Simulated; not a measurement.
# How settings change the result for the unslipped end of a generalised stacking fault on (111) (shuffle set) of a GaAs-GaSb solid solution (48 atoms)

Aim: see how far forces, energy and pressure of the unslipped end of a generalised stacking fault on (111) (shuffle set) of a GaAs-GaSb solid solution (48 atoms) move when the settings change, and what each change costs. A setting counts as converged where the r.m.s. difference of forces stays under 1 % of the r.m.s. force.

Method: Kohn-Sham DFT, PBE, PAW (set soft_2), plane waves.

## Step 1: The structure

The cell holds 48 atoms: 24 Ga, 10 Sb and 14 As. Cell: a = 8.267 Å, b = 7.159 Å, c = 20.249 Å, α = 90.0°, β = 90.0°, γ = 90.0°. It derives from GaAs and GaSb. Zinc-blende GaAs lattice (a = 5.8453 Å, the value set for the mixture), cell with z along [111], 2 x 1 x 2 periods; the third cell vector is tilted by 0.000 of 1/2[1-10] and lengthened by 0 Å, so the stacking has no slip (shuffle set); displaced by a Gaussian of 0.01 Å; 10 of 24 As sites given to Sb at random (lattice constant by Vegard's rule between GaAs and GaSb).

Limits known from the start: The host structure and its lattice constant were typed by rule, without a check against the phase diagram. The levels lack spin–orbit coupling, which is large for the heavy elements here.

## Step 2: Plane-wave single point

The first run fixes the reference, at a cutoff of 420 eV.

input.yaml reads:

```yaml
crystal:
  lattice:
    - [8.2665, 0.0, 0.0]
    - [0.0, 7.159, 0.0]
    - [0.0, 0.0, 20.24871]
  atoms:
    - { symbol: Ga, position: [0.75173, 0.49949, 0.93768] }
    - { symbol: Sb, position: [0.74952, 0.4992, 0.06321] }
    - { symbol: Ga, position: [0.74992, 0.83, 0.10396] }
    - { symbol: As, position: [0.74874, 0.83388, 0.2295] }
    - { symbol: Ga, position: [0.25095, 0.49954, 0.93758] }
    - { symbol: As, position: [0.25074, 0.4992, 0.06177] }
    - { symbol: Ga, position: [0.2503, 0.82928, 0.10454] }
    - { symbol: As, position: [0.24997, 0.834, 0.22878] }
    - { symbol: Ga, position: [0.49989, 0.99956, 0.93837] }
    - { symbol: As, position: [0.50042, 0.99925, 0.06255] }
    - { symbol: Ga, position: [0.50111, 0.33332, 0.10376] }
    - { symbol: As, position: [0.50095, 0.3356, 0.22934] }
    - { symbol: Ga, position: [0.49883, 0.66593, 0.2709] }
    - { symbol: As, position: [0.49935, 0.66478, 0.39516] }
    - { symbol: Ga, position: [0.7518, 0.16793, 0.27045] }
    - { symbol: Sb, position: [0.75113, 0.16633, 0.39564] }
    - { symbol: Ga, position: [0.74761, 0.49978, 0.43723] }
    - { symbol: Sb, position: [0.75138, 0.49925, 0.56253] }
    - { symbol: Ga, position: [0.7531, 0.83457, 0.6035] }
    - { symbol: Sb, position: [0.74924, 0.83417, 0.7283] }
    - { symbol: Ga, position: [0.00216, 0.99944, 0.93813] }
    - { symbol: Sb, position: [0.99992, 0.00078, 0.06254] }
    - { symbol: Ga, position: [0.99855, 0.33452, 0.10452] }
    - { symbol: As, position: [7.0e-05, 0.33382, 0.22945] }
    - { symbol: Ga, position: [0.00162, 0.6683, 0.26992] }
    - { symbol: Sb, position: [0.99996, 0.66748, 0.3962] }
    - { symbol: Ga, position: [0.24716, 0.16454, 0.27121] }
    - { symbol: As, position: [0.25196, 0.16734, 0.3957] }
    - { symbol: Ga, position: [0.25003, 0.5001, 0.43672] }
    - { symbol: As, position: [0.25074, 0.50078, 0.56304] }
    - { symbol: Ga, position: [0.25099, 0.8358, 0.60407] }
    - { symbol: As, position: [0.2504, 0.83168, 0.72965] }
    - { symbol: Ga, position: [0.50042, 0.99942, 0.43695] }
    - { symbol: As, position: [0.49935, 0.00019, 0.56227] }
    - { symbol: Ga, position: [0.49975, 0.33277, 0.604] }
    - { symbol: As, position: [0.50042, 0.33311, 0.72967] }
    - { symbol: Ga, position: [0.49842, 0.66692, 0.77153] }
    - { symbol: Sb, position: [0.5002, 0.66746, 0.89552] }
    - { symbol: Ga, position: [0.75083, 0.16802, 0.77052] }
    - { symbol: Sb, position: [0.74924, 0.16664, 0.89623] }
    - { symbol: Ga, position: [0.99906, 0.99782, 0.43705] }
    - { symbol: Sb, position: [0.99932, 0.0022, 0.56253] }
    - { symbol: Ga, position: [0.00202, 0.33333, 0.60397] }
    - { symbol: As, position: [0.99901, 0.33141, 0.72925] }
    - { symbol: Ga, position: [0.0023, 0.66722, 0.77169] }
    - { symbol: As, position: [0.99766, 0.66543, 0.89609] }
    - { symbol: Ga, position: [0.24964, 0.16662, 0.77061] }
    - { symbol: Sb, position: [0.25174, 0.16416, 0.8957] }
kpoints:
  mp_grid: { grid: [2, 2, 1] }
hamiltonian:
  xc: pbe
scf:
  occupations: { method: fermi_dirac, width: 0.05 }
output:
  forces: true
  stress: true
  populations: true
  dos:
    method: { smearing: { sigma: 0.1 } }
    de: 0.1
    projected: { site_lists: { As: [As], Ga: [Ga], Sb: [Sb] } }
  eigenvalues: true
  bader: true
  write_density: true
  write_potential: true
  volumetric_format: npy
  elf: true
```

Started as:

```console
$ dft run input.yaml --threads 4 --pin off --max-ram 8192MiB --backend cpu --events-out ev --progress --plain --runs-dir out
```

Numbers of over 12 decimals in the logs are rounded to 6 here.

Log:

```text
Engine: dft, x86_64-unknown-linux-gnu
Pseudopotentials: kind: paw
Pseudopotential: Ga, paw, valence charge 13, recommended cutoff 420 eV (normal), Ga.paw
Pseudopotential: Sb, paw, valence charge 15, recommended cutoff 420 eV (normal), Sb.paw
Pseudopotential: As, paw, valence charge 15, recommended cutoff 420 eV (normal), As.paw
[... 5 lines on functional and potentials left out ...]
Crystal: 48 atoms, lattice volume = 1198.316 Å³
Basis set: ecut = 420 eV, 23423 PW (Γ), exchange–correlation on 120×96×288 points (8 copies of the dense FFT grid, shifted against one another)
Bands: 404, of which v1, the nominal top of the filled ones, is band 336 counted from 1 (335 counted from 0)
Symmetry: 1 space group operations
Space group: P1 (ITA 1), of the structure as read, at distance tolerance 1.1e-4 Å
k-points: 4
[... 7 lines on functional and potentials left out ...]
Initial density: superposition of atomic densities (neutral atoms: chi_scale 0, normalization atom), corrected by the library's trained network
Initial wavefunctions: pseudopotential atomic-orbital guess
Functional: x = pbe(κ = 0.804, μ = 0.219515), c = pbe(β = 0.066725)
SCF iter   1: F=—  HF=-223631.650997 eV  |F-HF|=—  |Δ(HF+E_count)|=         —  Δρ=1.63e-3  dr2=5.84e-2  ethr=1.77e-3  ⟨swp⟩=6.0  Hψ=5861  notcnv=0  defer=8
preconditioner: auto → LDOS  [insulator: Δε(μ)=0.197 eV  Ē_g=14.151 eV  σ=0.050 eV  W_gap=0.73  n_scr=316 (ndim 8)  ℏωp=22.3 eV  f_vac=0.089  D(μ)=3.40/eV (n_scr^D=4)  ε∞_Penn≈3.5  β→1.0]
SCF iter   2: F=—  HF=-223631.622474 eV  |F-HF|=—  |Δ(HF+E_count)|=   2.85e-2  Δρ=1.38e-3  dr2=4.74e-2  ethr=8.69e-6  ⟨swp⟩=2.0  Hψ=2971  notcnv=0  defer=225
SCF iter   3: F=—  HF=-223631.608246 eV  |F-HF|=—  |Δ(HF+E_count)|=   1.42e-2  Δρ=3.10e-4  dr2=3.84e-3  ethr=7.05e-6  ⟨swp⟩=2.0  Hψ=2495  notcnv=0  defer=225
SCF iter   4: F=—  HF=-223631.607174 eV  |F-HF|=—  |Δ(HF+E_count)|=   1.07e-3  Δρ=6.56e-5  dr2=1.14e-4  ethr=5.72e-7  ⟨swp⟩=2.0  Hψ=2458  notcnv=0  defer=225
SCF iter   5: F=—  HF=-223631.607203 eV  |F-HF|=—  |Δ(HF+E_count)|=   2.90e-5  Δρ=3.81e-5  dr2=2.59e-5  ethr=1.70e-8  ⟨swp⟩=2.0  Hψ=2450  notcnv=0  defer=225
SCF iter   6: F=—  HF=-223631.607267 eV  |F-HF|=—  |Δ(HF+E_count)|=   6.41e-5  Δρ=1.05e-5  dr2=1.44e-6  ethr=3.85e-9  ⟨swp⟩=2.0  Hψ=2615  notcnv=0  defer=151
SCF iter   7: F=—  HF=-223631.607269 eV  |F-HF|=—  |Δ(HF+E_count)|=   1.51e-6  Δρ=3.11e-6  dr2=1.55e-7  ethr=2.14e-10  ⟨swp⟩=2.0  Hψ=2446  notcnv=0  defer=151
SCF iter   8: F=-223631.607269 eV  HF=-223631.607269 eV  |F-HF|=9.34e-9  |Δ(HF+E_count)|=   2.01e-7  Δρ=8.61e-7  dr2=1.72e-8  ethr=1.49e-11  ⟨swp⟩=14.5  Hψ=12639  notcnv=0
SCF 1 converged in 8 iterations: F = -223631.607269 eV  dr2 = 1.72e-8
  greatest PAW one-centre occupation: 0.999 electrons in one spin orbital (limit 2), on the As atom at site 45 (counted from 0), in its partial waves of l = 2
SCF converged after 8 iterations
Free energy (F): -223631.607269 eV
Harris-Foulkes:  -223631.607269 eV  (|F-HF|=9.34e-9)
Internal energy: -223631.575408 eV  (E = F + TS)
E sigma→0 (E₀):  -223631.591338 eV
Entropy (-TS):   -0.031862 eV (-0.664 meV/atom)
Fermi energy:    8.171535 eV
--- Per-component energies (eV) ---
  E_band       = -6968.243983
  E_kinetic    = 6309.662275
  E_local      = -94122.187874  (includes V_loc(G=0)·N_el)
  E_nonlocal   = 4437.570653
  E_hartree    = 45733.423041
  E_xc         = -4153.095065
  E_vxc        = -3466.659594  (∫ρ·V_xc dr)
  E_paw        = -119193.942846  (= ΣΔE_a)
  E_vpaw       = -11593.471612  (= ΣTr[D̂ρ^β])
  E_aug_tail   = -0.002674  (compensation charges beyond the density's cutoff)
  E_ewald      = -62643.002917
  E_smearing   = -0.031862  (= −TS)
  E_closure    = -0.000000  (closes the sum)
  Σ components = -223631.607269   (vs F -223631.607269, Δ=0.00e0)
--- Forces (eV/Å), atoms counted from 1 ---
  atom   1  Ga     0.76927036     0.52564288    -0.31897047
  atom   2  Sb     0.04488877     0.08255258    -0.22545016
  atom   3  Ga    -0.93732075     0.82621502     0.93129842
  atom   4  As     0.02381220     0.04455355    -0.15914748
  atom   5  Ga    -1.06097719     0.46004947     0.69097401
  atom   6  As    -0.05857922    -0.04063508     0.18063705
  atom   7  Ga     0.91141577    -0.38682651     0.26903145
  atom   8  As     0.08939908    -0.06283637    -0.01181802
  atom   9  Ga     0.08869485    -0.05175088     1.16406801
  atom  10  As    -0.08307193    -0.03881219     0.16249780
  atom  11  Ga    -1.17454686    -0.71122861     0.56129794
  atom  12  As    -0.17623346    -0.20944635    -0.11060339
  atom  13  Ga     0.03788900     0.05324685    -0.02862344
  atom  14  As    -0.06147625     0.13071440     0.08301531
[...]
atom  47  Ga     0.03779224    -0.06863621    -1.14593349
  atom  48  Sb    -0.16054861     0.18632616     0.00398572
  max |Σ_I F_I| component: 1.85e-5 eV/Å
--- Stress (GPa, compression-positive) ---
        4.230224       0.056481      -0.049871
        0.056481       3.342938       0.102680
       -0.049871       0.102680       3.270684
  P = ⅓ Tr σ = 3.6146 GPa (36.146 kbar)
--- Band table (eV) ---
  k-point 0: bands = ["-27.1991", "-27.1980", "-27.1949", "-27.1944", [... 388 levels ...], "12.9454", "13.0494", "13.1374", "13.1465", "13.1704", "13.2224", "13.2273", "13.2452", "13.2593", "13.2829", "13.3176", "13.4238"]
[...]
--- Löwdin populations: 48 sites ---
  site symbol       q [e]
     0     Ga     13.2348
     1     Sb     14.6036
     2     Ga     13.1333
[...]
47     Sb     14.6124
  spilling = 0.001506 (of n_electrons = 672.000000)
--- Bader charges: 48 sites ---
  site symbol  charge [e]  shift [e]
     0     Ga      0.4107     0.0005
     1     Sb     -0.2975     0.0004
     2     Ga      0.4956     0.0004
[...]
47     Sb     -0.3082     0.0005
  estimated error of the sums over rays = 4.7e-4 e
```

Run time: 3.2 min. Hardware: 4 threads of Intel Xeon Platinum 8488C (Sapphire Rapids), shared host; peak memory 5.3 GiB; 13 min of CPU time.

The column dr2 measures how far the density is from self-consistency, as an energy; F and HF (Harris–Foulkes) agree once it is small.

The program notes that it cut back its work space to fit the memory limit.

Read from the output:

```
free energy                             : -223631.6073 eV
free energy per atom                    : -4658.9918 eV/atom
SCF cycles                              : 8
pressure                                : 3.615 GPa
r.m.s. force component                  : 0.5006 eV/Å
longest force                           : 1.558 eV/Å
Fermi energy                            : 8.172 eV
levels partly filled by over 2 per cent : 4
spilling of the projection              : 0.001506
```

The r.m.s. force component of 0.50 eV/Å and the pressure of 3.6 GPa set the scale for the differences below.

## Step 3: Support functions low

With localised support functions most steps grow linearly with size, though the diagonalisation grows faster unless the density matrix is cut; this run measures error and cost at this size. The level low gives here a grid of 48×36×90 points and a radius of 4.37 Å.

This step: Kohn-Sham DFT, PBE, PAW (set soft_2), localised support functions (low).

input.yaml, the sections that differ from step 2:

```yaml
scf:
  occupations: { method: fermi_dirac, width: 0.05 }
  eigensolver: { kind: { support_functions: { accuracy: low } } }
  mixing: { beta: 0.4 }
  max_iter: 150
output:
  forces: true
  stress: true
# crystal, kpoints, hamiltonian: as in step 2
```

Log:

```text
Warning: scf.eigensolver.kind.support_functions: disabling space-group detection — the functions' gradient is summed over unrotated k-points, so no spatial operation reduces the k-mesh or symmetrises the density; time reversal is kept, so that k and −k are solved as one point where they differ and the mesh holds both, and exact exchange and, on two spinor components, a DFT+U term hold to it where the run has them: [...]
settings of this run that can trade accuracy for cost: scf.eigensolver.kind.support_functions; scf.eigensolver.kind.support_functions.accuracy: low [...]
[...]
Crystal: 48 atoms, lattice volume = 1198.316 Å³
Basis set: ecut = 420 eV, 23423 PW (Γ), exchange–correlation on 120×96×288 points (8 copies of the dense FFT grid, shifted against one another)
Bands: 404, of which v1, the nominal top of the filled ones, is band 336 counted from 1 (335 counted from 0)
Symmetry: 1 space group operations
k-points: 4
[...]
Eigensolver: Support functions (low, 48×36×90 points, laid for a spacing of at most 0.228497 Å, radius 4.366759 Å, 3 species' potentials softened for the grid, 2 wholly corrected for its errors in the mean over positions, 3 with the egg-box correction, energy correction by stochastic trace)
[...]
SCF iter   1: F=—  HF=-223613.553207 eV  |F-HF|=—  |Δ(HF+E_count)|=         —  Δρ=3.03e-2  dr2=8.72e0  ethr=1.00e-1
[...]
SCF iter  10: F=—  HF=-223631.651121 eV  |F-HF|=—  |Δ(HF+E_count)|=   3.14e-3  Δρ=5.64e-5  dr2=3.87e-5  ethr=9.72e-8  κ⁻¹=4.7e-8(r=7)
SCF iter  11: F=-223631.652826 eV  HF=-223631.652823 eV  |F-HF|=3.12e-6  |Δ(HF+E_count)|=   1.70e-3  Δρ=3.12e-5  dr2=7.96e-6  ethr=5.76e-9
SCF 1 converged in 11 iterations: F = -223631.679348 eV  dr2 = 7.96e-6
[...]
SCF converged after 11 iterations
Stability not checked: this state was not tested for a lower state beside it, because the mixer in use, unlike msr1, does not test its closes by its own steps (another_mixer; see scf.mixing.algorithm and scf.lower_state_search)
Free energy (F): -223631.679348 eV
[...]
Internal energy: -223631.647795 eV  (E = F + TS)
E sigma→0 (E₀):  -223631.663572 eV
Entropy (-TS):   -0.031554 eV (-0.657 meV/atom)
Fermi energy:    8.171286 eV
[...]
Σ components = -223631.679348   (vs F -223631.679348, Δ=0.00e0)
--- Forces (eV/Å), atoms counted from 1 ---
  atom   1  Ga     0.76917469     0.52578824    -0.31773596
  atom   2  Sb     0.04444180     0.08353008    -0.22647601
  atom   3  Ga    -0.93709564     0.82559705     0.93181875
  atom   4  As     0.02343064     0.04461720    -0.15964120
[...]
atom  48  Sb    -0.16011858     0.18645682     0.00430985
  max |Σ_I F_I| component: 5.64e-3 eV/Å
--- Stress (GPa, compression-positive) ---
        4.233570       0.056366      -0.050262
        0.056368       3.346133       0.101811
       -0.050263       0.101809       3.275186
  P = ⅓ Tr σ = 3.6183 GPa (36.183 kbar)
--- Band table (eV) ---
[...]
guard bands above this table: 59 of the run's 404 bands (output.publish_guard_bands: true publishes all)
[...]
```

The job ended after 89 s (4 threads; peak memory 2.6 GiB; 5.6 min of CPU time).

The program notes that the band table was not solved further than the SCF left it and it switched symmetry off.

Keys that differ from the reference: support_functions.accuracy = "low", scf.max_iter = 150 and scf.mixing.beta = 0.4.

Forces differ from the reference by 0.58 meV/Å r.m.s., 0.12 % of their size, well within a tolerance of 1 %; the energy by -1.5 meV/atom.

## Step 4: Dispersion D3(BJ)

Semilocal functionals miss long-range dispersion, so a term for it is added. Such a term doesn't depend on the density, so the levels stay.

This step: Kohn-Sham DFT, PBE+D3(BJ), PAW (set soft_2), plane waves.

input.yaml, the sections that differ from step 3:

```yaml
hamiltonian:
  xc: pbe
  dispersion: d3bj
scf:
  occupations: { method: fermi_dirac, width: 0.05 }
output:
  forces: true
  stress: true
  populations: intrinsic
  dos:
    method: { smearing: { sigma: 0.1 } }
    de: 0.1
    projected: { site_lists: { As: [As], Ga: [Ga], Sb: [Sb] } }
  eigenvalues: true
# crystal, kpoints: as in step 3
```

Log:

```text
[...]
Crystal: 48 atoms, lattice volume = 1198.316 Å³
Basis set: ecut = 420 eV, 23423 PW (Γ), exchange–correlation on 120×96×288 points (8 copies of the dense FFT grid, shifted against one another)
Bands: 404, of which v1, the nominal top of the filled ones, is band 336 counted from 1 (335 counted from 0)
Symmetry: 1 space group operations
[...]
k-points: 4
[...]
SCF iter   1: F=—  HF=-223647.454599 eV  |F-HF|=—  |Δ(HF+E_count)|=         —  Δρ=1.63e-3  dr2=5.84e-2  ethr=1.77e-3  ⟨swp⟩=6.0  Hψ=5861  notcnv=0  defer=8
[...]
SCF iter   7: F=—  HF=-223647.410871 eV  |F-HF|=—  |Δ(HF+E_count)|=   1.51e-6  Δρ=3.11e-6  dr2=1.55e-7  ethr=2.14e-10  ⟨swp⟩=2.0  Hψ=2446  notcnv=0  defer=151
SCF iter   8: F=-223647.410871 eV  HF=-223647.410871 eV  |F-HF|=9.31e-9  |Δ(HF+E_count)|=   2.01e-7  Δρ=8.61e-7  dr2=1.72e-8  ethr=1.49e-11  ⟨swp⟩=10.5  Hψ=7871  notcnv=0
SCF 1 converged in 8 iterations: F = -223647.410871 eV  dr2 = 1.72e-8
[...]
SCF converged after 8 iterations
Free energy (F): -223647.410871 eV
[...]
Internal energy: -223647.379009 eV  (E = F + TS)
E sigma→0 (E₀):  -223647.394940 eV
Entropy (-TS):   -0.031862 eV (-0.664 meV/atom)
Fermi energy:    8.171535 eV
[...]
Σ components = -223647.410871   (vs F -223647.410871, Δ=0.00e0)
--- Forces (eV/Å), atoms counted from 1 ---
  atom   1  Ga     0.77084318     0.52645430    -0.32064844
  atom   2  Sb     0.04439123     0.08343406    -0.23026097
  atom   3  Ga    -0.93834188     0.82756657     0.92745867
  atom   4  As     0.02436061     0.04448876    -0.15951911
[...]
atom  48  Sb    -0.16188350     0.18720665     0.00345440
  max |Σ_I F_I| component: 1.60e-5 eV/Å
--- Stress (GPa, compression-positive) ---
        1.938938       0.056582      -0.050223
        0.056582       1.052433       0.103345
       -0.050223       0.103345       0.980547
  P = ⅓ Tr σ = 1.3240 GPa (13.240 kbar)
--- Band table (eV) ---
[...]
--- intrinsic populations: 48 sites ---
  site symbol       q [e]
     0     Ga     13.2682
     1     Sb     14.6195
     2     Ga     13.1647
[...]
47     Sb     14.6268
  spilling = 0.000000 (of n_electrons = 672.000000)
```

Elapsed: 46 s, on 4 threads; peak memory 5.3 GiB; 3 min of CPU time.

Forces differ from the reference by 1.5 meV/Å r.m.s., 0.31 % of their size; the pressure by -2.3 GPa.

[end of part 1 of 3]

[Logs are printed without paths, hosts, clocks, repeated set-up lines and the standing remarks that a program may print on its own settings, such as how far it seeks lower states.]

[Hosts, paths, dates, database ids (printed as entryN), source tags and the programs' standing remarks are cut or masked in the printed files.]
